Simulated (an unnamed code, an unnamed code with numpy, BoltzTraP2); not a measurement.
**Strain and the band edges of LuP (invented, zincblende type)**

Wanted: volume and shear deformation potentials of LuP (invented, zincblende type), with elastic constants from the same runs. The cell was relaxed beforehand at this level; its volume lies 32.2 % under that of the starting entry.

Program: the unnamed code. Level of theory: DFT LDA, scalar-relativistic, plane waves, PAW. Results are calculated unless marked as measured.

Report form: the programs' logs are mostly left out.

## (1) Set-up

Symmetry: F-43m, No. 216, cubic system. Conventional cell: a = 6.027 Å, b = 6.027 Å, c = 6.027 Å, α = 90.00°, β = 90.00°, γ = 90.00°. Nearest to Lu lie 4 P at 2.61 Å. Nearest to P lie 4 Lu at 2.61 Å. Farther neighbours are not listed.

Coordinates:

```cif
data_structure
_symmetry_space_group_name_H-M 'F-43m'
_symmetry_Int_Tables_number 216
_cell_length_a 6.0266
_cell_length_b 6.0266
_cell_length_c 6.0266
_cell_angle_alpha 90.000
_cell_angle_beta 90.000
_cell_angle_gamma 90.000
_cell_volume 218.89
loop_
_atom_site_label
_atom_site_type_symbol
_atom_site_symmetry_multiplicity
_atom_site_Wyckoff_symbol
_atom_site_fract_x
_atom_site_fract_y
_atom_site_fract_z
_atom_site_occupancy
Lu1 Lu 4 a 0.00000 0.00000 0.00000 1
P1 P 4 c 0.25000 0.25000 0.25000 1
```

## (2) Tighter thresholds

The runs that follow take small differences, which need a base closer to rest than an ordinary relaxation gives.

The input, input.yaml:

```yaml
crystal:
  lattice:
    - [0.0, 3.0133163475, 3.0133163475]
    - [3.0133163475, 0.0, 3.0133163475]
    - [3.0133163475, 3.0133163475, 0.0]
  atoms:
    - { symbol: Lu, position: [0.0, 0.0, 0.0] }
    - { symbol: P, position: [0.75, 0.75, 0.75] }
kpoints:
  mp_grid: { grid: [8, 8, 8] }
hamiltonian:
  xc: lda
scf:
  occupations: { method: fixed }
output:
  forces: true
  stress: true
  eigenvalues: true
relax:
  adjacent_minimum: "off"
  f_tol: 0.001
  max_steps: 60
  cell: { stress_tol: 0.01 }
```

Started as:

```console
$ dft run input.yaml --threads 2 --pin off --max-ram 5120MiB --backend cpu --events-out ev --progress --plain --runs-dir out
```

It took 4.7 s on 2 threads of Arm Neoverse V1, shared host; peak memory 0.34 GiB.

Little changed from the start: no atom moved by 0.005 Å and no cell edge by 0.1 %.

Numbers from this step:

```yaml
free_energy: -15220.8582 eV
pressure: -0.001596 GPa
energy_per_atom: -7610.4291 eV
volume_per_atom: 27.36 Å³
vbm_k: 0, -0.5, -0.5
cbm_k: 0, -0.5, -0.5
gap_on_the_ground_state_mesh: 1.448 eV
direct_gap_on_the_ground_state_mesh: 1.448 eV
```

## (3) Effective masses

Central differences along 13 directions give the curvature at each extremum. Two step lengths are used, which the caption names.

input.yaml, the sections that differ from step 2:

```yaml
scf:
  occupations: { method: gaussian, width: 0.01 }
  n_extra_bands: 8
output:
  eigenvalues: true
  eigenstates:
    kpoints:
      - [0.0, -0.5, -0.5]
      - [0.0, -0.496163326, -0.496163326]
      - [0.003836674, -0.5, -0.496163326]
      - [0.003836674, -0.496163326, -0.5]
      - [0.002712938, -0.497287062, -0.494574124]
      - [-0.002712938, -0.497287062, -0.5]
      - [0.002712938, -0.494574124, -0.497287062]
      - [-0.002712938, -0.5, -0.497287062]
      [... 98 more points cut here ...]
checkpoint:
  read: start.run
  write: ck
  compress: false
  write_wavefunctions: false
  write_every: 100000
# crystal, kpoints, hamiltonian: as in step 2
# relax: removed
```

The job ended after 7.4 s (2 threads; peak memory 0.33 GiB).

Numbers from this step:

* gap: 1.448 eV
* least direct gap at the extrema: 1.448 eV

Principal masses from central differences at 0.008 and 0.03 1/Å; none where several bands meet, where no mass tensor could be fitted or where the gap at the point is too small for a parabola. Band extrema:

| band | point | k1 | k2 | k3 | valleys in the zone | degeneracy | E - E_VBM (eV) | direct gap there (eV) | m1 (m_e) | m2 (m_e) | m3 (m_e) | DOS mass of one valley (m_e) | conductivity mass (m_e) | non-parabolicity (1/eV) |
| --- | --- | --- | --- | --- | --- | --- | --- | --- | --- | --- | --- | --- | --- | --- |
| conduction | X | 0 | -0.5 | -0.5 | 3 | 1 | 1.448 | 1.448 | 2.44 | 2.44 | 2.49 | 2.46 | 2.46 | - |
| valence | X | 0 | -0.5 | -0.5 | 3 | 2 | 0 | 1.448 | - | - | - | - | - | - |

The refined gap is 1.448 eV, within a few meV of the value on the ground-state mesh. Spin–orbit coupling is left out, and with these heavy atoms it can move the edges and change the masses.

## (4) Strained cell: uniform, +0.5 %

Uniform scaling of the cell gives the volume potentials and the stiffness against it.

The cell differs from the one that the last finished run ended in (a 4.261 → 4.283 Å, b 4.261 → 4.283 Å, c 4.261 → 4.283 Å).

The input, input.yaml:

```yaml
crystal:
  lattice:
    - [0.0, 3.0283829292, 3.0283829292]
    - [3.0283829292, 0.0, 3.0283829292]
    - [3.0283829292, 3.0283829292, 0.0]
  atoms:
    - { symbol: Lu, position: [0.0, 0.0, 0.0] }
    - { symbol: P, position: [0.75, 0.75, 0.75] }
kpoints:
  mp_grid: { grid: [6, 6, 6] }
hamiltonian:
  xc: lda
scf:
  occupations: { method: gaussian, width: 0.01 }
  n_extra_bands: 7
output:
  forces: true
  stress: true
  eigenvalues: true
  eigenstates:
    kpoints:
      - [0.0, 0.5, 0.5]
      - [0.5, 0.0, 0.5]
      - [0.5, 0.5, 0.0]
      - [0.0, 0.5, 0.5]
      - [0.5, 0.0, 0.5]
      - [0.5, 0.5, 0.0]
  write_potential: true
  volumetric_format: npy
```

The job ended after 2.1 s (2 threads; peak memory 0.39 GiB; 3.7 s of CPU time).

From the run's Fermi level; bands 1 to 15 are filled. Levels at the listed points:

| k1 | k2 | k3 | band 13 (eV) | band 14 (eV) | band 15 (eV) | band 16 (eV) | band 17 (eV) | band 18 (eV) |
| --- | --- | --- | --- | --- | --- | --- | --- | --- |
| 0 | 0.5 | 0.5 | -3.288 | -0.7368 | -0.7368 | 0.7367 | 2.442 | 4.327 |
| 0.5 | 0 | 0.5 | -3.288 | -0.7368 | -0.7368 | 0.7367 | 2.442 | 4.327 |
| 0.5 | 0.5 | 0 | -3.288 | -0.7368 | -0.7368 | 0.7367 | 2.442 | 4.327 |
| 0 | 0.5 | 0.5 | -3.288 | -0.7368 | -0.7368 | 0.7367 | 2.442 | 4.327 |
| 0.5 | 0 | 0.5 | -3.288 | -0.7368 | -0.7368 | 0.7367 | 2.442 | 4.327 |
| 0.5 | 0.5 | 0 | -3.288 | -0.7368 | -0.7368 | 0.7367 | 2.442 | 4.327 |

The pressure is -0.96 GPa.

The run ends at a pressure of -0.96 GPa.

## (5) Strained cell: uniform, -0.5 %

The opposite sign, so that central differences cancel the even orders.

The cell differs from the one that the last finished run ended in (a 4.283 → 4.240 Å, b 4.283 → 4.240 Å, c 4.283 → 4.240 Å).

input.yaml: that of step 4 with these lines changed.

```diff
@@ -2,5 +2,5 @@
   lattice:
-    - [0.0, 3.0283829292, 3.0283829292]
-    - [3.0283829292, 0.0, 3.0283829292]
-    - [3.0283829292, 3.0283829292, 0.0]
+    - [0.0, 2.9982497658, 2.9982497658]
+    - [2.9982497658, 0.0, 2.9982497658]
+    - [2.9982497658, 2.9982497658, 0.0]
   atoms:
```

Wall time 2.1 s (2 threads); peak memory 0.39 GiB.

From the run's Fermi level; bands 1 to 15 are filled. Levels at the listed points:

| k1 | k2 | k3 | band 13 (eV) | band 14 (eV) | band 15 (eV) | band 16 (eV) | band 17 (eV) | band 18 (eV) |
| --- | --- | --- | --- | --- | --- | --- | --- | --- |
| 0 | 0.5 | 0.5 | -3.344 | -0.7111 | -0.7111 | 0.7111 | 2.508 | 4.416 |
| 0.5 | 0 | 0.5 | -3.344 | -0.7111 | -0.7111 | 0.7111 | 2.508 | 4.416 |
| 0.5 | 0.5 | 0 | -3.344 | -0.7111 | -0.7111 | 0.7111 | 2.508 | 4.416 |
| 0 | 0.5 | 0.5 | -3.344 | -0.7111 | -0.7111 | 0.7111 | 2.508 | 4.416 |
| 0.5 | 0 | 0.5 | -3.344 | -0.7111 | -0.7111 | 0.7111 | 2.508 | 4.416 |
| 0.5 | 0.5 | 0 | -3.344 | -0.7111 | -0.7111 | 0.7111 | 2.508 | 4.416 |

The pressure is 1.01 GPa.

The run ends at a pressure of 1.01 GPa.

## (6) Strained cell: along z, +0.5 %

A stretch along z lowers the symmetry: it can split degenerate edges and shift valleys on the z axis against those on x and y.

The cell differs from the one that the last finished run ended in (a 4.240 → 4.272 Å, b 4.240 → 4.272 Å, c 4.240 → 4.261 Å).

input.yaml: that of step 5 with these lines changed.

```diff
@@ -2,5 +2,5 @@
   lattice:
-    - [0.0, 2.9982497658, 2.9982497658]
-    - [2.9982497658, 0.0, 2.9982497658]
-    - [2.9982497658, 2.9982497658, 0.0]
+    - [0.0, 3.0133163475, 3.0283829292]
+    - [3.0133163475, 0.0, 3.0283829292]
+    - [3.0133163475, 3.0133163475, 0.0]
   atoms:
```

The job ended after 3.5 s (2 threads; peak memory 0.39 GiB; 6.5 s of CPU time).

From the run's Fermi level; bands 1 to 15 are filled. Levels at the listed points:

| k1 | k2 | k3 | band 13 (eV) | band 14 (eV) | band 15 (eV) | band 16 (eV) | band 17 (eV) | band 18 (eV) |
| --- | --- | --- | --- | --- | --- | --- | --- | --- |
| 0 | 0.5 | 0.5 | -3.303 | -0.7403 | -0.7324 | 0.732 | 2.462 | 4.354 |
| 0.5 | 0 | 0.5 | -3.303 | -0.7403 | -0.7324 | 0.732 | 2.462 | 4.354 |
| 0.5 | 0.5 | 0 | -3.318 | -0.7172 | -0.7172 | 0.7171 | 2.463 | 4.35 |
| 0 | 0.5 | 0.5 | -3.303 | -0.7403 | -0.7324 | 0.732 | 2.462 | 4.354 |
| 0.5 | 0 | 0.5 | -3.303 | -0.7403 | -0.7324 | 0.732 | 2.462 | 4.354 |
| 0.5 | 0.5 | 0 | -3.318 | -0.7172 | -0.7172 | 0.7171 | 2.463 | 4.35 |

At this level the gap is 1.43 eV on the k-mesh of the self-consistent run, which can miss the band edges.

## (7) Strained cell: along z, -0.5 %

The same strain reversed: the difference of the two runs gives the linear term.

The cell differs from the one that the last finished run ended in (a 4.272 → 4.251 Å, b 4.272 → 4.251 Å, γ 59.8 → 60.2°).

input.yaml: that of step 6 with these lines changed.

```diff
@@ -2,4 +2,4 @@
   lattice:
-    - [0.0, 3.0133163475, 3.0283829292]
-    - [3.0133163475, 0.0, 3.0283829292]
+    - [0.0, 3.0133163475, 2.9982497658]
+    - [3.0133163475, 0.0, 2.9982497658]
     - [3.0133163475, 3.0133163475, 0.0]
```

It took 3.4 s on 2 threads; peak memory 0.39 GiB; 6.4 s of CPU time.

From the run's Fermi level; bands 1 to 15 are filled. Levels at the listed points:

| k1 | k2 | k3 | band 13 (eV) | band 14 (eV) | band 15 (eV) | band 16 (eV) | band 17 (eV) | band 18 (eV) |
| --- | --- | --- | --- | --- | --- | --- | --- | --- |
| 0 | 0.5 | 0.5 | -3.333 | -0.7201 | -0.7123 | 0.7123 | 2.483 | 4.378 |
| 0.5 | 0 | 0.5 | -3.333 | -0.7201 | -0.7123 | 0.7123 | 2.483 | 4.378 |
| 0.5 | 0.5 | 0 | -3.318 | -0.7354 | -0.7354 | 0.7275 | 2.482 | 4.389 |
| 0 | 0.5 | 0.5 | -3.333 | -0.7201 | -0.7123 | 0.7123 | 2.483 | 4.378 |
| 0.5 | 0 | 0.5 | -3.333 | -0.7201 | -0.7123 | 0.7123 | 2.483 | 4.378 |
| 0.5 | 0.5 | 0 | -3.318 | -0.7354 | -0.7354 | 0.7275 | 2.482 | 4.389 |

The run ends at a pressure of 0.33 GPa.

## (8) Strained cell: shear along [111], +0.5 %

A shear along [111] gives the trigonal potential and C44. The ions follow it, since the sublattices can shift against each other.

The cell differs from the one that the last finished run ended in (a 4.251 → 4.283 Å, b 4.251 → 4.283 Å, c 4.261 → 4.283 Å, α 59.9 → 59.3°, β 59.9 → 59.3°, γ 60.2 → 59.3°).

input.yaml, the sections that differ from step 7:

```yaml
crystal:
  lattice:
    - [0.0301331635, 3.0283829292, 3.0283829292]
    - [3.0283829292, 0.0301331635, 3.0283829292]
    - [3.0283829292, 3.0283829292, 0.0301331635]
  atoms:
    - { symbol: Lu, position: [0.0, 0.0, 0.0] }
    - { symbol: P, position: [0.75, 0.75, 0.75] }
relax:
  adjacent_minimum: "off"
  f_tol: 0.002
  max_steps: 30
# kpoints, hamiltonian, scf, output: as in step 7
```

Run time: 11 s. Hardware: 2 threads; peak memory 0.39 GiB; 21 s of CPU time.

From the run's Fermi level; bands 1 to 15 are filled. Levels at the listed points:

| k1 | k2 | k3 | band 13 (eV) | band 14 (eV) | band 15 (eV) | band 16 (eV) | band 17 (eV) | band 18 (eV) |
| --- | --- | --- | --- | --- | --- | --- | --- | --- |
| 0 | 0.5 | 0.5 | -3.332 | -0.772 | -0.7095 | 0.7095 | 2.459 | 4.351 |
| 0.5 | 0 | 0.5 | -3.332 | -0.772 | -0.7095 | 0.7095 | 2.459 | 4.351 |
| 0.5 | 0.5 | 0 | -3.332 | -0.772 | -0.7095 | 0.7095 | 2.459 | 4.351 |
| 0 | 0.5 | 0.5 | -3.332 | -0.772 | -0.7095 | 0.7095 | 2.459 | 4.351 |
| 0.5 | 0 | 0.5 | -3.332 | -0.772 | -0.7095 | 0.7095 | 2.459 | 4.351 |
| 0.5 | 0.5 | 0 | -3.332 | -0.772 | -0.7095 | 0.7095 | 2.459 | 4.351 |

The relaxation ends 1.0 meV an atom lower, with a largest force component of 5.2e-4 eV/Å.

## (9) Strained cell: shear along [111], -0.5 %

The cell differs from the one that the last finished run ended in (a 4.283 → 4.240 Å, b 4.283 → 4.240 Å, c 4.283 → 4.240 Å, α 59.3 → 60.7°, β 59.3 → 60.7°, γ 59.3 → 60.7°).

input.yaml: that of step 8 with these lines changed.

```diff
@@ -2,5 +2,5 @@
   lattice:
-    - [0.0301331635, 3.0283829292, 3.0283829292]
-    - [3.0283829292, 0.0301331635, 3.0283829292]
-    - [3.0283829292, 3.0283829292, 0.0301331635]
+    - [-0.0301331635, 2.9982497658, 2.9982497658]
+    - [2.9982497658, -0.0301331635, 2.9982497658]
+    - [2.9982497658, 2.9982497658, -0.0301331635]
   atoms:
```

The job ended after 11 s (2 threads; peak memory 0.39 GiB; 21 s of CPU time).

From the run's Fermi level; bands 1 to 15 are filled. Levels at the listed points:

| k1 | k2 | k3 | band 13 (eV) | band 14 (eV) | band 15 (eV) | band 16 (eV) | band 17 (eV) | band 18 (eV) |
| --- | --- | --- | --- | --- | --- | --- | --- | --- |
| 0 | 0.5 | 0.5 | -3.331 | -0.7698 | -0.7103 | 0.7103 | 2.46 | 4.339 |
| 0.5 | 0 | 0.5 | -3.331 | -0.7698 | -0.7103 | 0.7103 | 2.46 | 4.339 |
| 0.5 | 0.5 | 0 | -3.331 | -0.7698 | -0.7103 | 0.7103 | 2.46 | 4.339 |
| 0 | 0.5 | 0.5 | -3.331 | -0.7698 | -0.7103 | 0.7103 | 2.46 | 4.339 |
| 0.5 | 0 | 0.5 | -3.331 | -0.7698 | -0.7103 | 0.7103 | 2.46 | 4.339 |
| 0.5 | 0.5 | 0 | -3.331 | -0.7698 | -0.7103 | 0.7103 | 2.46 | 4.339 |

The relaxation ends 1.1 meV an atom lower, with a largest force component of 4.2e-4 eV/Å.

## (10) Deformation potentials

Levels of different cells share no zero. Differences between bands need none; single edges are taken against the potential at the nuclei and a deep semicore band.

This step: DFT LDA, scalar-relativistic, plane waves, PAW (unnamed code with numpy post-processing).

This step gave:

```yaml
bulk_modulus: 65.9 GPa
conduction_volume_potential: 4.254 eV, from the deepest semicore band
valence_volume_potential: 2.547 eV, from the deepest semicore band
c11: 70.4 GPa
c12: 63.6 GPa
c44: 12.8 GPa
u_of_the_x_valleys: -3.013 eV, Herring-Vogt Xi_u of that conduction valley
volume_deformation_potential_of_the_gap: 1.707 eV, dE_gap/dlnV
pressure_coefficient_of_the_gap: -25.9 meV/GPa
```

Central differences at +-0.005; hydro per unit volume strain; trig: xy = yz = xz; mean over a degenerate set; potential at the nuclei: smooth potential under a Gaussian of 0.2 Å, mean over atoms; neither reference gives absolute potentials. Deformation, by row:

| strain | band | point | kx (Å⁻¹) | ky (Å⁻¹) | kz (Å⁻¹) | dE/d(strain), from the electrostatic potential at the nuclei (eV) | the same from the deepest semicore band (eV) | lowest branch less the mean (eV) | highest branch less the mean (eV) |
| --- | --- | --- | --- | --- | --- | --- | --- | --- | --- |
| hydro | conduction | X | -1.043 | 0 | 0 | 3.164 | 4.254 | - | - |
| hydro | valence | X | -1.043 | 0 | 0 | 1.457 | 2.547 | 0 | 0 |
| zz | conduction | X | -1.043 | 0 | 0 | 4.171 | 5.264 | - | - |
| zz | conduction | X | 0 | 0 | -1.043 | 1.158 | 2.251 | - | - |
| zz | valence | X | -1.043 | 0 | 0 | 0.18 | 1.273 | -0.786 | 0.786 |
| zz | valence | X | 0 | 0 | -1.043 | 4.019 | 5.112 | 0 | 0 |
| trig | conduction | X | -1.043 | 0 | 0 | -0.015 | -0.016 | - | - |
| trig | valence | X | -1.043 | 0 | 0 | 0.004 | 0.003 | -6.099 | 6.099 |

One per cent more volume, by uniform scaling, moves the gap of 1.45 eV by +17 meV.

## (11) Results

| Item | Value |
| --- | --- |
| bulk modulus | 65.9 GPa |
| conduction volume potential | 4.254 eV, from the deepest semicore band |
| valence volume potential | 2.547 eV, from the deepest semicore band |
| C11 | 70.4 GPa |
| C12 | 63.6 GPa |
| C44 | 12.8 GPa |
| Ξu of the X valleys | -3.013 eV, Herring-Vogt Xi_u of that conduction valley |
| volume deformation potential of the gap | 1.707 eV, dE_gap/dlnV |
| pressure coefficient of the gap | -25.9 meV/GPa |

**Reading.** The gap changes by 1.71 eV per unit of uniform volume strain, and by -26 meV per GPa of hydrostatic pressure. Uniform shrinking of the cell narrows the gap. A stretch along a cube axis splits the equivalent conduction valleys, which repopulates them and changes the conductivity mass. Differences between bands need no reference. Shifts of a single edge depend on the reference, and neither one used here is absolute. Spin–orbit coupling is left out, which can shift and split bands of the heavier elements. The structure was built on a prototype and is not known to exist; its stability against other structures was not tested.

[Launcher and loader lines and one remark on files are left out of these logs.]

[Logs are printed without paths, hosts, clocks, repeated set-up lines and the standing remarks that a program may print on its own settings, such as how far it seeks lower states.]

[Hosts, paths, dates, database ids (printed as entryN), source tags and the programs' standing remarks are cut or masked in the printed files.]
